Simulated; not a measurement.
# WO2 monolayer (2H): modes against uniaxial strain along the armchair direction, normal to a, with the width clamped, part 2 of 3

Aim: how do the optical modes of WO2 monolayer (2H) shift and split under this strain?

DFT LDA, scalar-relativistic, plane waves, PAW; PAW set soft_1.

So far. Step 3 (Tight relaxation): The largest force component left is 0.0032 meV/Å, within the tolerances set.

## 4. Modes at rest

The force constants come from the linear response of the density to a displacement.

The modes at rest are the reference of the series.

Input file input.yaml:

```yaml
crystal:
  lattice:
    - [2.7927259918, 0.0, 0.0]
    - [-1.3963629959, 2.4185716547, 0.0]
    - [0.0, 0.0, 28.7]
  atoms:
    - { symbol: W, position: [0.3333333333, 0.6666666667, 0.3484320557] }
    - { symbol: O, position: [0.6666666667, 0.3333333333, 0.3908042388] }
    - { symbol: O, position: [0.6666666667, 0.3333333333, 0.3060598727] }
  periodic: [true, true, false]
kpoints:
  mp_grid: { grid: [12, 12, 1] }
hamiltonian:
  xc: lda
  pseudopotentials: { kind: paw, paw: { folder: soft_1 }, xc_functional: pbe }
scf:
  occupations: { method: fixed }
output:
  eigenvalues: true
phonons:
  method: dfpt
```

Started as:

```sh
$ dft run input.yaml --threads 4 --pin off --max-ram 16384MiB --backend cpu --events-out ev --progress --plain --runs-dir out
```

Numbers of over 12 decimals in the logs are rounded to 6 here.

Log:

```text
Warning: crystal.symmetry: narrowed to the stabiliser of the run's FFT grids — unitary ops 12 → 6. A phonons.method: dfpt run fills in the rows of the dynamical matrix that it does not solve by its symmetry operations, which is exact only for operations that map its FFT grids onto themselves: filled in by any other, the frequencies could depend on the order in which like atoms are typed, or, by more than the grids' own error, on where the crystal sits among the grids' points. Excluded: 6 operations. The run can therefore solve more perturbations, solve them on more k-points, or both, and cost more. [rest of the remark cut]
[...]
Crystal: 3 atoms, lattice volume = 193.852 Å³
Basis set: ecut = 420 eV, 3827 PW (Γ), exchange–correlation on 40×40×384 points (8 copies of the dense FFT grid, shifted against one another)
Bands: 17, of which v1, the nominal top of the filled ones, is band 13 counted from 1 (12 counted from 0)
Symmetry: 12 space group operations
k-points: 43 of 144 (irreducible under 2 space group operations, time reversal used)
[...]
SCF iter   1: F=—  HF=-11244.330778 eV  |F-HF|=—  |Δ(HF+E_count)|=         —  Δρ=6.69e-2  dr2=9.05e0  ethr=3.10e-3  ⟨swp⟩=7.7  Hψ=5113  notcnv=0  defer=69
[...]
SCF iter  11: F=-11242.164765 eV  HF=-11242.164765 eV  |F-HF|=3.09e-11  |Δ(HF+E_count)|=  1.82e-12  Δρ=9.52e-8  dr2=1.44e-11  ethr=1.00e-12  ⟨swp⟩=20.3  Hψ=7749  notcnv=0
SCF 1 converged in 11 iterations: F = -11242.164765 eV  dr2 = 1.44e-11
[...]
DFPT response loops at Γ: preconditioner auto → none (the input reference at scf.mixing.eps_inf says where Resta's filter doesn't serve); β = 0.50; Broyden in place of MSR1
SCF converged after 11 iterations
Free energy (F): -11242.164765 eV
[...]
Internal energy: -11242.164765 eV  (E = F + TS)
E sigma→0 (E₀):  -11242.164765 eV
Fermi energy:    -6.552356 eV
[...]
--- Band table (eV; the first three rows and the last of 43) ---
  k-point 0: bands = [... 9 lower, -11.2803, -11.2803, -10.2750, -6.5524, -4.5582, -4.5582, -3.5561, -3.5561]
  k-point 1: bands = [... 9 lower, -11.5737, -11.4254, -10.0855, -6.7967, -4.5264, -4.4244, -3.6821, -3.3540]
  k-point 2: bands = [... 9 lower, -12.0896, -11.7891, -9.9084, -7.4771, -4.3976, -4.0628, -3.7767, -2.8387]
  k-point 42: bands = [... 9 lower, -11.7494, -11.5323, -10.1391, -8.8029, -4.1700, -2.4331, -2.2797, -1.3772]
--- Phonons (Γ-DFPT): 6 representative perturbations + reference, on 43 of 144 k-points (Σ response iterations 28) ---
  ASR residual: 1.427e-4 → 0.000e0 eV/Å²; symmetrization residual: 6.456e-6 eV/Å²
  The last average, over the group as it would stand without the narrowing to the FFT grids, took up to 4.328e-7 eV/Å² of the zone centre's force constants
  ASR residual per site (eV/Å²): 3.30e-5 1.43e-4 1.42e-4
  Γ frequencies (cm⁻¹): 0.00 0.00 0.00 501.96 501.96 510.50 510.50 721.22 729.40
  non-analytic LO–TO correction: not included (Born effective charges unavailable; polar crystals: no LO–TO splitting at Γ)
```

Elapsed: 23 s, on 4 threads of Arm Neoverse V2, shared host; peak memory 0.73 GiB; 88 s of CPU time.

Reading the cycles: dr2 is the Hartree energy of the density residual (eV), the measure of convergence; HF is the Harris–Foulkes estimate of the energy, which meets the free energy F at convergence.

This step gave:

| Item | Value |
| --- | --- |
| sum-rule residual before enforcement | 1.43e-4 eV/Å² |
| point group | -6m2 |
| highest optical mode at the zone centre (no LO-TO term) | 729.4 cm⁻¹ |
| lowest optical zone-centre mode | 502.0 cm⁻¹ |

Without the LO-TO term. Patterns of degenerate modes are one choice out of their space. Modes at Γ, with each element's share of the kinetic energy:

```
mode  frequency (cm⁻¹)  symmetry  W %  O %
   1               0.0  acoustic   85   15
   2               0.0  acoustic   85   15
   3               0.0  acoustic   85   15
   4             502.0       E''    0  100
   5             502.0       E''    0  100
   6             510.5        E'   15   85
   7             510.5        E'   15   85
   8             721.2      A2''   15   85
   9             729.4       A1'    0  100
```

Displacements in mode 5 (502.0 cm⁻¹), the largest set to 1:
```
W1   0.00  0.00  0.00
O2   0.03  1.00  0.00
O3  -0.03 -1.00  0.00
```

Displacements in mode 6 (510.5 cm⁻¹), the largest set to 1:
```
W1   0.00 -0.17  0.00
O2   0.00  1.00  0.00
O3   0.00  1.00  0.00
```

Before it was imposed, the acoustic sum rule was missed by 1.4e-4 eV/Å². Small misses are needed for a sound result but don't prove that mesh and cutoff are converged. The lowest optical mode is real, 502 cm⁻¹.

## 5. A member of the series: uniaxial strain of +5 % along the armchair direction, normal to a, with the width clamped

The cell takes a uniaxial strain of +5 % along the armchair direction, normal to a, with the width clamped. The cell is held, and the atoms relax in it.

input.yaml, the sections that differ from step 4:

```yaml
crystal:
  lattice:
    - [2.7927259918, 0.0, 0.0]
    - [-1.3963629959, 2.5395002372, 0.0]
    - [0.0, 0.0, 28.7]
  atoms:
    - { symbol: W, position: [0.3341378773, 0.6682757547, 0.3484320557] }
    - { symbol: O, position: [0.6662643947, 0.3325287893, 0.3902734678] }
    - { symbol: O, position: [0.6662643947, 0.3325287893, 0.3065906437] }
  periodic: [true, true, false]
scf:
  occupations: { method: gaussian, width: 0.02 }
output:
  forces: true
  stress: true
  eigenvalues: true
relax:
  adjacent_minimum: "off"
  f_tol: 0.001
  max_steps: 60
# kpoints, hamiltonian: as in step 4
# phonons: removed
```

Log:

```text
[...]
--- Relaxed structure (4 steps of the walk, 4 accepted, 0 SCFs on fresh bases) ---
  F+E_penalty+E_count = -11242.02957462 eV   max|allowed force component| = 7.747e-5 eV/Å
  cell:  # Å, volume = 203.5441 Å³
    - [2.7927259918, 0.0, 0.0]
    - [-1.3963629959, 2.5395002372, 0.0]
    - [0.0, 0.0, 28.7]
  atoms:
    - { symbol: W, position: [0.334237, 0.668475, 0.348432] }
    - { symbol: O, position: [0.666215, 0.332429, 0.390151] }
    - { symbol: O, position: [0.666215, 0.332429, 0.306714] }
[key lines of the parts left out:]
SCF converged after 4 iterations
Free energy (F): -11242.029575 eV
Fermi energy:    -5.918095 eV
P = ½ c Tr σ = -8.2154 N/m
```

Elapsed: 14 s, on 4 threads; peak memory 0.51 GiB; 54 s of CPU time.

Hardly anything moved in the relaxation; the energy changed by under 0.2 meV an atom.

This step gave:

```
gap on the k-mesh : 0.8228 eV
area per atom     : 2.364 Å²
```

The largest force component left is 0.077 meV/Å.

## 6. Modes of this member: uniaxial strain of +5 % along the armchair direction, normal to a, with the width clamped

The zone-centre modes follow for uniaxial strain of +5 % along the armchair direction, normal to a, with the width clamped.

input.yaml, the sections that differ from step 5:

```yaml
crystal:
  lattice:
    - [2.7927259918, 0.0, 0.0]
    - [-1.3963629959, 2.5395002372, 0.0]
    - [0.0, 0.0, 28.7]
  atoms:
    - { symbol: W, position: [0.3342372901, 0.6684745801, 0.3484320557] }
    - { symbol: O, position: [0.6662146883, 0.3324293766, 0.3901505354] }
    - { symbol: O, position: [0.6662146883, 0.3324293766, 0.3067135761] }
  periodic: [true, true, false]
scf:
  occupations: { method: fixed }
output:
  eigenvalues: true
phonons:
  method: dfpt
# kpoints, hamiltonian: as in step 5
# relax: removed
```

Log:

```text
[...]
Crystal: 3 atoms, lattice volume = 203.544 Å³
Basis set: ecut = 420 eV, 3971 PW (Γ), exchange–correlation on 40×40×384 points (8 copies of the dense FFT grid, shifted against one another)
Bands: 17, of which v1, the nominal top of the filled ones, is band 13 counted from 1 (12 counted from 0)
Symmetry: 4 space group operations
k-points: 43 of 144 (irreducible under 2 space group operations, time reversal used)
[...]
SCF iter   1: F=—  HF=-11244.361056 eV  |F-HF|=—  |Δ(HF+E_count)|=         —  Δρ=6.67e-2  dr2=9.79e0  ethr=3.10e-3  ⟨swp⟩=7.8  Hψ=5082  notcnv=0  defer=70
[...]
SCF iter  11: F=-11242.029540 eV  HF=-11242.029540 eV  |F-HF|=7.09e-11  |Δ(HF+E_count)|=  8.00e-11  Δρ=6.87e-8  dr2=7.39e-12  ethr=1.00e-12  ⟨swp⟩=20.0  Hψ=7289  notcnv=0
SCF 1 converged in 11 iterations: F = -11242.029540 eV  dr2 = 7.39e-12
[...]
SCF converged after 11 iterations
Free energy (F): -11242.029540 eV
[...]
Internal energy: -11242.029540 eV  (E = F + TS)
E sigma→0 (E₀):  -11242.029540 eV
Fermi energy:    -6.329340 eV
[...]
--- Band table (eV; the first three rows and the last of 43) ---
  k-point 0: bands = [... 9 lower, -11.4160, -11.1984, -9.9980, -6.3293, -4.7686, -4.1585, -3.9683, -3.9547]
  k-point 1: bands = [... 9 lower, -11.6168, -11.3131, -9.8760, -6.6286, -4.5933, -4.1447, -4.0316, -3.5485]
  k-point 2: bands = [... 9 lower, -12.0162, -11.6036, -9.7350, -7.3539, -4.1566, -4.0829, -4.0628, -3.0012]
  k-point 42: bands = [... 9 lower, -11.7148, -11.4197, -9.8748, -8.7451, -4.2803, -3.0587, -2.4122, -1.4639]
[...]
ASR residual: 8.729e-5 → 0.000e0 eV/Å²; symmetrization residual: 6.198e-6 eV/Å²
[...]
ASR residual per site (eV/Å²): 8.73e-5 2.76e-5 2.51e-5
  Γ frequencies (cm⁻¹): 0.00 0.00 0.00 458.40 458.43 482.71 489.45 685.51 722.58
[...]
```

It took 31 s on 4 threads; peak memory 0.75 GiB; 2 min of CPU time.

Numbers from this step:

| Property | Result |
| --- | --- |
| sum-rule residual before enforcement | 8.73e-5 eV/Å² |
| point group | mm2 |
| highest optical mode at the zone centre (no LO-TO term) | 722.6 cm⁻¹ |
| lowest optical zone-centre mode | 458.4 cm⁻¹ |

Without the LO-TO term. Patterns of degenerate modes are one choice out of their space. Modes at Γ, with each element's share of the kinetic energy:

```
mode  frequency (cm⁻¹)  symmetry  W %  O %
   1               0.0  acoustic   85   15
   2               0.0  acoustic   85   15
   3               0.0  acoustic   85   15
   4             458.4        A1   15   85
   5             458.4        B1    0  100
   6             482.7        A2    0  100
   7             489.4        B2   15   85
   8             685.5        B1   15   85
   9             722.6        A1    0  100
```

Displacements in mode 5 (458.4 cm⁻¹), the largest set to 1:
```
W1   0.00  0.00 -0.02
O2   0.00  1.00  0.12
O3   0.00 -1.00  0.12
```

Displacements in mode 7 (489.4 cm⁻¹), the largest set to 1:
```
W1  -0.17  0.00  0.00
O2   1.00  0.00  0.00
O3   1.00  0.00  0.00
```

The lowest optical mode is real, 458 cm⁻¹, and the highest lies at 722.6 cm⁻¹.

## 7. Relaxation of a member: uniaxial strain of -3 % along the armchair direction, normal to a, with the width clamped

The cell takes a uniaxial strain of -3 % along the armchair direction, normal to a, with the width clamped. The cell is held, and the atoms relax in it.

input.yaml, the sections that differ from step 6:

```yaml
crystal:
  lattice:
    - [2.7927259918, 0.0, 0.0]
    - [-1.3963629959, 2.3460145051, 0.0]
    - [0.0, 0.0, 28.7]
  atoms:
    - { symbol: W, position: [0.3327150179, 0.6654300357, 0.3484320557] }
    - { symbol: O, position: [0.6669758244, 0.3339516488, 0.3910924371] }
    - { symbol: O, position: [0.6669758244, 0.3339516488, 0.3057716744] }
  periodic: [true, true, false]
scf:
  occupations: { method: gaussian, width: 0.02 }
output:
  forces: true
  stress: true
  eigenvalues: true
relax:
  adjacent_minimum: "off"
  f_tol: 0.001
  max_steps: 60
# kpoints, hamiltonian: as in step 6
# phonons: removed
```

Log:

```text
[...]
Crystal: 3 atoms, lattice volume = 188.036 Å³
Basis set: ecut = 420 eV, 3713 PW (Γ)
Bands: 17, of which v1, the nominal top of the filled ones, is band 13 counted from 1 (12 counted from 0)
Symmetry: 4 space group operations
[...]
k-points: 43 of 144 (time reversal used)
[...]
--- Relaxed structure (5 steps of the walk, 5 accepted, 0 SCFs on fresh bases) ---
  F+E_penalty+E_count = -11242.10716901 eV   max|allowed force component| = 1.486e-4 eV/Å
  cell:  # Å, volume = 188.0360 Å³
    - [2.7927259918, 0.0, 0.0]
    - [-1.3963629959, 2.3460145051, 0.0]
    - [0.0, 0.0, 28.7]
  atoms:
    - { symbol: W, position: [0.332357, 0.664714, 0.348432] }
    - { symbol: O, position: [0.667155, 0.334310, 0.391242] }
    - { symbol: O, position: [0.667155, 0.334310, 0.305622] }
[key lines of the parts left out:]
SCF converged after 3 iterations
Free energy (F): -11242.107169 eV
Fermi energy:    -5.821591 eV
P = ½ c Tr σ = 6.2487 N/m
```

The job ended after 15 s (4 threads; peak memory 0.49 GiB).

Relaxation path:

```
step  energy less that of the first step (eV)  largest force component (eV/Å)
   1                                   0.0000                          0.1396
   2                                  -0.0007                          0.0281
   3                                  -0.0007                          0.0114
   4                                  -0.0007                          0.0001
   5                                  -0.0007                          0.0001
```

Forces are held to the 4 operations that the run works with; a distortion that breaks them can't arise in this run.

This step gave:

```yaml
gap_on_the_k_mesh: 1.867 eV
area_per_atom: 2.184 Å²
```

The largest force component left is 0.16 meV/Å.

(Part 2 of 3 ends here.)

[Logs are printed without paths, hosts, clocks, repeated set-up lines and the standing remarks that a program may print on its own settings, such as how far it seeks lower states.]

[Hosts, paths, dates, database ids (printed as entryN), source tags and the programs' standing remarks are cut or masked in the printed files.]
